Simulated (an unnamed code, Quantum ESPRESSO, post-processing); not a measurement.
# Calculated records

```cif
data_pd
_symmetry_space_group_name_H-M 'P 1'
_symmetry_Int_Tables_number 1
_cell_length_a 2.7860
_cell_length_b 2.7860
_cell_length_c 45.6709
_cell_angle_alpha 90.000
_cell_angle_beta 90.000
_cell_angle_gamma 60.000
_cell_volume 307.00
loop_
_atom_site_label
_atom_site_type_symbol
_atom_site_fract_x
_atom_site_fract_y
_atom_site_fract_z
_atom_site_occupancy
Pd1 Pd 0.00000 0.00000 0.00000 1
Pd2 Pd 0.33333 0.33333 0.04981 1
Pd3 Pd 0.66667 0.66667 0.09962 1
Pd4 Pd 0.00000 0.00000 0.14942 1
Pd5 Pd 0.33333 0.33333 0.19923 1
Pd6 Pd 0.66667 0.66667 0.24904 1
Pd7 Pd 0.00000 0.00000 0.29885 1
Pd8 Pd 0.33333 0.33333 0.34865 1
Pd9 Pd 0.66667 0.66667 0.39846 1
Pd10 Pd 0.00000 0.00000 0.55173 1
Pd11 Pd 0.33333 0.33333 0.60154 1
Pd12 Pd 0.66667 0.66667 0.65135 1
Pd13 Pd 0.00000 0.00000 0.70115 1
Pd14 Pd 0.33333 0.33333 0.75096 1
Pd15 Pd 0.66667 0.66667 0.80077 1
Pd16 Pd 0.00000 0.00000 0.85058 1
Pd17 Pd 0.33333 0.33333 0.90038 1
Pd18 Pd 0.66667 0.66667 0.95019 1
_calc_subject 'Ballistic transmission: vacuum gap of 7.0 Å between two Pd(111) faces'
_calc_method 'plane-wave DFT, PBE, GBRV ultrasoft pseudopotentials (and 2 further levels or steps)'
_calc_program 'Quantum ESPRESSO 7.5, the unnamed code and post-processing'
_calc_settings_of_one_run 'cutoff 40 Ry, smearing, Marzari-Vanderbilt smearing, smearing width 0.01 Ry, SCF threshold 1.00e-7 Ry, gbrv-pbe-1.5 potentials, 10×10×1 k-mesh, mpi ranks 4, pools 4, omp threads 1'
_calc_notes 'The program’s warnings: large negative density. The geometry is as built, not relaxed, and the leads are short.'
_calc_conductance_by_pwcond_in_doubt '6.0e-4 G₀'
_calc_conductance_by_dft '6.1e-4 G₀'
```

Wall times in the study that this comes from, which may hold more runs than are used here (PBE, Pd, 18 atoms), on shared hosts:

| program | run | k-mesh | cutoff | hardware | wall time |
| --- | --- | --- | --- | --- | --- |
| unnamed code | SCF and transmission | 10×10×1 | 420 eV | 4 threads of Arm Neoverse V2 | 31 s |

Each time is that of one step. Some steps read the files of earlier runs, which need not all be listed here.

[Logs are printed without paths, hosts, clocks, repeated set-up lines and the standing remarks that a program may print on its own settings, such as how far it seeks lower states.]

[Hosts, paths, dates, database ids (printed as entryN), source tags and the programs' standing remarks are cut or masked in the printed files.]

[Maps of the electrostatic potential energy from the unnamed code leave out the sawtooth potential of an applied field or a dipole correction, so their vacuum need not be flat; planar profiles and work functions include it.]
